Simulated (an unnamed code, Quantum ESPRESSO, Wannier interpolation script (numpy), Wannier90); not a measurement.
# free-standing square Fe monolayer, spacing 2.52 A: intrinsic Hall effects, part 2 of 2

Wanted: a Wannier model of free-standing square Fe monolayer, spacing 2.52 A with spin–orbit coupling, checked against the run, and its Hall response.

Quantum ESPRESSO and Wannier90; PBE, plane waves, spinors with spin–orbit coupling; Wannier interpolation.

So far. Step 2 (Self-consistent run): The run ends ferromagnetic, in the typed pattern.

### 7. Check of the interpolation

Level of this step: PBE plane-wave DFT on spinors with spin-orbit coupling, PseudoDojo norm-conserving fully relativistic potentials; Wannier interpolation (Wannier90).

Before any sum the model is held against the path.

Contents of w.win:

```
(the same file with)
geninterp = true
```

The run is started by

```sh
$ OMP_NUM_THREADS=1 postw90.x w > geninterp.out
```

The program printed:

```text
[excerpt: banners, tables of k-points and intermediate centres left out]
                                    SYSTEM
                                    ------
                              Lattice Vectors (Ang)
                    a_1     2.520000   0.000000   0.000000
                    a_2     0.000000   2.520000   0.000000
                    a_3     0.000000   0.000000  14.000000
                   Unit Cell Volume:      88.90560  (Ang^3)
                        Reciprocal-Space Vectors (Ang^-1)
                    b_1     2.493328   0.000000   0.000000
                    b_2     0.000000   2.493328   0.000000
                    b_3     0.000000   0.000000   0.448799
 *----------------------------------------------------------------------------*
 |   Site       Fractional Coordinate          Cartesian Coordinate (Ang)     |
 +----------------------------------------------------------------------------+
 | fe   1   0.00000   0.00000   0.50000   |    0.00000   0.00000   7.00000    |
 *----------------------------------------------------------------------------*
 *-------------------------------- POSTW90 -----------------------------------*
 |  Number of Wannier Functions               :                18             |
 |  Number of electrons per state             :                 1             |
 |  Scissor shift applied to conduction bands :             0.000             |
 |  Number of valence bands                   :       not defined             |
 |  Fermi energy (eV)                         :             0.000             |
 |  Output verbosity (1=low, 5=high)          :                 1             |
 |  Timing Level (1=low, 5=high)              :                 1             |
 |  Optimisation (0=memory, 3=speed)          :                 3             |
[... cut ...]
 *----------------------------------------------------------------------------*
 *----------------------------------------------------------------------------*
 *------------------------Generic Band Interpolation--------------------------*
 |  Compute Properties at given k-points      :                 T             |
 |  Calculate band gradients                  :                 F             |
 |  Write data into a single file             :                 T             |
 *----------------------------------------------------------------------------*
 *---------------------------------- K-MESH ----------------------------------*
 +----------------------------------------------------------------------------+
 |                    Distance to Nearest-Neighbour Shells                    |
 |                    ------------------------------------                    |
 |          Shell             Distance (Ang^-1)          Multiplicity         |
 |          -----             -----------------          ------------         |
 +----------------------------------------------------------------------------+
 | The b-vectors are chosen automatically                                     |
 | The following shells are used:                       1,  2                 |
 +----------------------------------------------------------------------------+
 |                        Shell   # Nearest-Neighbours                        |
 |                        -----   --------------------                        |
 |                          1               2                                 |
 |                          2               4                                 |
 +----------------------------------------------------------------------------+
 | Completeness relation is fully satisfied [Eq. (B1), PRB 56, 12847 (1997)]  |
 +----------------------------------------------------------------------------+
 |                  b_k Vectors (Ang^-1) and Weights (Ang^2)                  |
 |                  ----------------------------------------                  |
 |            No.         b_k(x)      b_k(y)      b_k(z)        w_b           |
 |            ---        --------------------------------     --------        |
 +----------------------------------------------------------------------------+
 |                           b_k Directions (Ang^-1)                          |
 |                           -----------------------                          |
 |            No.           x           y           z                         |
 |            ---        --------------------------------                     |
 +----------------------------------------------------------------------------+
 Reading restart information from file w.chk :
 written on   at 21:54:04 ... done
 *---------------------------------------------------------------------------*
 |                      Generic Band Interpolation routines                  |
 *---------------------------------------------------------------------------*
 |                                All done.                                  |
 *---------------------------------------------------------------------------*
 All done: postw90 exiting
```

Wannier model against the run's bands. Electronic bands along the path, in eV, zero at the Fermi level; # counts the bands kept:

| point | #5 | #6 | #7 | #8 | #9 | #10 | #11 | #12 |
| --- | --- | --- | --- | --- | --- | --- | --- | --- |
| Γ | -1.86 | -1.80 | -1.31 | -1.30 | 0.00 | 0.10 | 0.43 | 1.33 |
| halfway | -2.84 | -1.77 | -1.76 | -0.78 | -0.41 | 0.55 | 1.44 | 1.79 |
| X | -1.71 | -1.37 | -0.85 | 1.11 | 1.35 | 1.49 | 1.52 | 1.62 |
| halfway | -1.84 | -0.78 | -0.55 | 0.26 | 0.54 | 1.38 | 3.94 | 4.00 |
| M | -1.53 | -0.39 | -0.16 | -0.10 | 1.63 | 2.67 | 6.97 | 7.12 |
| halfway | -2.41 | -2.21 | -1.26 | -0.21 | -0.03 | 0.63 | 0.92 | 1.34 |
| Γ | -1.86 | -1.80 | -1.31 | -1.30 | 0.00 | 0.10 | 0.43 | 1.33 |

The same for DFT:

| point | #5 | #6 | #7 | #8 | #9 | #10 | #11 | #12 |
| --- | --- | --- | --- | --- | --- | --- | --- | --- |
| Γ | -1.86 | -1.80 | -1.31 | -1.30 | 0.00 | 0.10 | 0.43 | 1.33 |
| X | -1.71 | -1.36 | -0.91 | 0.79 | 0.91 | 1.11 | 1.30 | 1.52 |
| M | -1.64 | -0.36 | -0.17 | -0.11 | 1.63 | 2.70 | 6.05 | 6.19 |
| Γ | -1.86 | -1.80 | -1.31 | -1.30 | 0.00 | 0.10 | 0.43 | 1.33 |

Read from the output:

```yaml
miss_along_the_path_near_the_fermi_energy_r_m_s: 0.0764 eV
miss_along_the_path_near_the_fermi_energy_largest: 0.4052 eV
```

### 8. Hall conductivity by postw90

postw90 sums the same curvature point by point at zero temperature, here on a coarse mesh as a check of size and sign.

Contents of w.win:

```
(the same file with)
berry = true
berry_task = ahc
berry_kmesh = 60 60 1
berry_curv_adpt_kmesh = 3
berry_curv_adpt_kmesh_thresh = 200
fermi_energy_min = -2.0628
fermi_energy_max = -0.0628
fermi_energy_step = 0.1
```

The run is started by

```sh
$ OMP_NUM_THREADS=1 mpirun -n 2 postw90.x w > ahc.out
```

The program printed:

```text
[excerpt: banners, tables of k-points and intermediate centres left out]
                                    SYSTEM
                                    ------
                              Lattice Vectors (Ang)
                    a_1     2.520000   0.000000   0.000000
                    a_2     0.000000   2.520000   0.000000
                    a_3     0.000000   0.000000  14.000000
                   Unit Cell Volume:      88.90560  (Ang^3)
                        Reciprocal-Space Vectors (Ang^-1)
                    b_1     2.493328   0.000000   0.000000
                    b_2     0.000000   2.493328   0.000000
                    b_3     0.000000   0.000000   0.448799
 *----------------------------------------------------------------------------*
 |   Site       Fractional Coordinate          Cartesian Coordinate (Ang)     |
 +----------------------------------------------------------------------------+
 | fe   1   0.00000   0.00000   0.50000   |    0.00000   0.00000   7.00000    |
 *----------------------------------------------------------------------------*
 *-------------------------------- POSTW90 -----------------------------------*
 |  Number of Wannier Functions               :                18             |
 |  Number of electrons per state             :                 1             |
 |  Scissor shift applied to conduction bands :             0.000             |
 |  Number of valence bands                   :       not defined             |
 |  Fermi energy     :      21 steps from   -2.063 to   -0.063 eV             |
 |  Output verbosity (1=low, 5=high)          :                 1             |
 |  Timing Level (1=low, 5=high)              :                 1             |
 |  Optimisation (0=memory, 3=speed)          :                 3             |
[... cut ...]
 ==========     0.0001    -0.0006  -315.1514
 Fermi energy (ev):   -1.0628
  Points triggering refinement:    0( 0.00%)
 AHC (S/cm)       x          y          z
 ==========     0.0000    -0.0005   -99.2525
 Fermi energy (ev):   -0.9628
  Points triggering refinement:    0( 0.00%)
 AHC (S/cm)       x          y          z
 ==========     0.0000    -0.0005   -60.8489
 Fermi energy (ev):   -0.8628
  Points triggering refinement:    0( 0.00%)
 AHC (S/cm)       x          y          z
 ==========     0.0000    -0.0004   -44.3705
 Fermi energy (ev):   -0.7628
  Points triggering refinement:    0( 0.00%)
 AHC (S/cm)       x          y          z
 ==========    -0.0003     0.0003   -26.8717
 Fermi energy (ev):   -0.6628
  Points triggering refinement:    8( 0.22%)
 AHC (S/cm)       x          y          z
 ==========    -0.0008     0.0007   -25.9818
 Fermi energy (ev):   -0.5628
  Points triggering refinement:    0( 0.00%)
 AHC (S/cm)       x          y          z
 ==========    -0.0002     0.0001   -27.3431
 Fermi energy (ev):   -0.4628
  Points triggering refinement:    0( 0.00%)
 AHC (S/cm)       x          y          z
 ==========    -0.0001    -0.0001   -24.8735
 Fermi energy (ev):   -0.3628
  Points triggering refinement:    0( 0.00%)
 AHC (S/cm)       x          y          z
 ==========    -0.0001    -0.0000   -21.0531
 Fermi energy (ev):   -0.2628
  Points triggering refinement:    0( 0.00%)
 AHC (S/cm)       x          y          z
 ==========    -0.0001    -0.0001   -19.6352
 Fermi energy (ev):   -0.1628
  Points triggering refinement:    0( 0.00%)
 AHC (S/cm)       x          y          z
 ==========    -0.0000    -0.0001   -16.7835
 Fermi energy (ev):   -0.0628
  Points triggering refinement:    0( 0.00%)
 AHC (S/cm)       x          y          z
 ==========    -0.0001    -0.0001   -36.1956
 All done: postw90 exiting
```

T = 0 K, mesh [60, 60, 1]. Anomalous Hall conductivity, xy against shift of the Fermi energy, zero at the Fermi energy typed for the model:

| shift of the Fermi energy (eV) | anomalous Hall conductivity, xy (e²/h) |
| --- | --- |
| -1.000 | -0.137 |
| -0.900 | -0.135 |
| -0.800 | -0.107 |
| -0.700 | -0.179 |
| -0.600 | -0.253 |
| -0.500 | -0.344 |
| -0.400 | -0.746 |
| -0.300 | -1.64 |
| -0.200 | -0.974 |
| -0.100 | -1.14 |
| 0.000 | -0.359 |
| 0.100 | -0.22 |
| 0.200 | -0.16 |
| 0.300 | -0.097 |
| 0.400 | -0.094 |
| 0.500 | -0.099 |
| 0.600 | -0.09 |
| 0.700 | -0.076 |
| 0.800 | -0.071 |
| 0.900 | -0.061 |
| 1.000 | -0.131 |

The scan is centred on the Fermi energy typed for the model. At zero temperature and on this coarse mesh it is a rough check.

### 9. Sums over the zone

The Berry curvature peaks sharply where spin–orbit coupling splits states near the Fermi energy, so the sum is repeated on finer meshes, and a temperature smooths the occupation step.

A script takes Wannier90's subspace and gauge as they are, with no iterations of its own, and reads the exact spin matrices. Pairs of states closer than 0.02 eV are damped in the spin and orbital sums (the key broadening serves the optics alone). Meshes are rounded to multiples of the Wannier mesh, and the results are averaged over the point group, which imposes its zeros and equalities. The cell holds 14.0 Å along the normal, vacuum included. Logs give S/cm of that cell; tables and results give the sheet's conductance, and components with a current or field along the normal have no meaning. The axis is that of the majority spin, which the programs print as a positive magnetization.

Contents of berry.in:

```
seed = w
model = wannier90
reduce_mesh = true
fermi_energy = -1.06280
temperature = 200
threads = 2
electrons = 8
moments = 0.000 -0.000 3.074
meshes = 65 65 1  140 140 1  210 210 1
outer_window = -6.73 27.01
frozen_window = -6.73 1.94
broadening = 0.1
plane = -0.5 -0.5 -0.0  1 0 0  0 1 0
plane_points = 61
node_window = 0.2
node_mesh = 14
```

The run is started by

```sh
$ python berry.py berry.in
```

The program printed:

```text
Wannier interpolation of Berry-phase quantities

 bands 81, functions 18, k-points 25 (5 5 1), neighbours 6
 states in the outer window: 55 to 79; frozen: 10 to 14
 subspace: Omega_I = 15.7436 A^2 [...]; least singular value of the projections 2.03e-01; [...]; share on the trial orbitals 0.9658
 total spread 20.5009 A^2
   n      centre (A)                     spread (A^2)
   1    0.0000    0.0000    8.0164     1.5107
   2    0.0000   -0.0001    8.0713     1.4273
   3    0.0000    0.0000    5.9836     1.5107
   4    0.0000   -0.0001    5.9287     1.4273
   5    0.0001    0.0000    7.0003     2.2269
   6   -0.0001    0.0000    7.0003     2.3351
[...]
sums are averaged over 16 operations of the point group (8 with time reversal)
 Fermi level of the model for 8 electrons at 200 K: -1.0845 eV (-22 meV from the typed one)
 model ready after 1 s

 anomalous Hall conductivity at the Fermi level (S/cm)
   mesh            T = 0: yz          zx          xy    |  T: yz          zx          xy       seconds   points summed
   65   65    1          0.0         0.0      -119.4  |         0.0         0.0      -127.6       1.0      4225
  140  140    1          0.0         0.0      -116.0  |         0.0         0.0      -127.2       0.7      3000
  210  210    1          0.0         0.0      -118.8  |         0.0         0.0      -127.4       1.5      6325
 mesh 65 65 1: spin Hall z:xy x:yz y:zx     -53.9       0.5       1.0; orbital     498.5     -49.6      53.1; Nernst   0.000   0.000  -0.583
 mesh 140 140 1: spin Hall z:xy x:yz y:zx     -53.7       0.5       1.1; orbital     498.4     -49.8      53.1; Nernst   0.000   0.000  -0.578
 mesh 210 210 1: spin Hall z:xy x:yz y:zx     -53.9       0.5       1.1; orbital     498.5     -49.7      53.1; Nernst   0.000   0.000  -0.579
 largest part removed by the averaging on the shifted mesh 65 65 1 (noise of model and mesh): ahc 0, shc 0, ohc 1

 at the Fermi level, T = 200 K: states below 8.000, density of states 1.687 /eV a cell
 anomalous Nernst conductivity yz zx xy (A/(m K)):     0.000     0.000    -0.579
 plasma energies xx yy zz (eV):    4.000    4.000    0.000
 spin moment of the model (muB):    0.000    0.000    3.116
 orbital moment about the atoms (muB):   0.0000   0.0000   0.1096
 spin Hall conductivity ((hbar/e) S/cm); rows current, columns field
   x         0.0        0.0        0.0
             0.0        0.0        0.5
             0.0       -1.1        0.0
   y         0.0        0.0       -0.5
             0.0        0.0        0.0
             1.1        0.0        0.0
   z         0.0      -53.9        0.0
            53.9        0.0        0.0
             0.0        0.0        0.0
 orbital (atom-centred) Hall conductivity ((hbar/e) S/cm); rows current, columns field
   x         0.0        0.0        0.0
             0.0        0.0      -49.7
             0.0      -53.1        0.0
   y         0.0        0.0       49.7
             0.0        0.0        0.0
            53.1        0.0        0.0
   z         0.0      498.5        0.0
          -498.5        0.0        0.0
             0.0        0.0        0.0
[...]
curvature map on 61 x 61 points: largest |Omega| x y z (A^2)        0.0        0.0       10.0

 touching points of neighbouring bands within 0.2 eV: 8 found (0 s; the search isn't exhaustive)
    k (fractional)              lower band  E-EF (eV)  Chern number
   0.2171   0.3677   0.0000        8       0.125 line or unresolved
   0.3678   0.2170   0.0000        8       0.125 line or unresolved
  -0.1338   0.0230   0.0000        9       0.196 line or unresolved
   0.0232  -0.1338   0.0000        9       0.196 line or unresolved
  -0.2057   0.3699   0.0000        8       0.069 line or unresolved
   0.3699  -0.2056   0.0000        8       0.069 line or unresolved
   0.1341   0.0198   0.0000        9       0.195 line or unresolved
   0.0198   0.1341   0.0000        9       0.195 line or unresolved

 done after 5 s
```

It took 5.2 s on 2 threads; peak memory 0.13 GiB; 8.8 s of CPU time.

The model misses the run's bands near the Fermi energy by more than 50 meV r.m.s. or 400 meV, so its sums are not taken as properties.

This step gave:

```yaml
least_singular_value_of_the_projections: 0.2030
miss_along_the_path_near_the_fermi_energy_r_m_s: 0.0764 eV
miss_along_the_path_near_the_fermi_energy_largest: 0.4052 eV
```

### 10. What came out

| Property | Result |
| --- | --- |
| Hall conductivities | none obtained |

**Reading.** No Hall value is taken from this chain: the model missed its limits, as told above.

[Logs and program files are shortened in this print: banners, set-up blocks, solver, clock and traceback lines can be left out without a mark of their own.]

[Logs are printed without paths, hosts, clocks, repeated set-up lines and the standing remarks that a program may print on its own settings, such as how far it seeks lower states.]

[Hosts, paths, dates, database ids (printed as entryN), source tags and the programs' standing remarks are cut or masked in the printed files.]

[Where a cell is said to come from a database of computed structures, the database is the Materials Project.]

[Lattice constants of own cells that a recipe calls measured were typed without a cited source.]

[This study's Quantum ESPRESSO runs used version 7.5.]
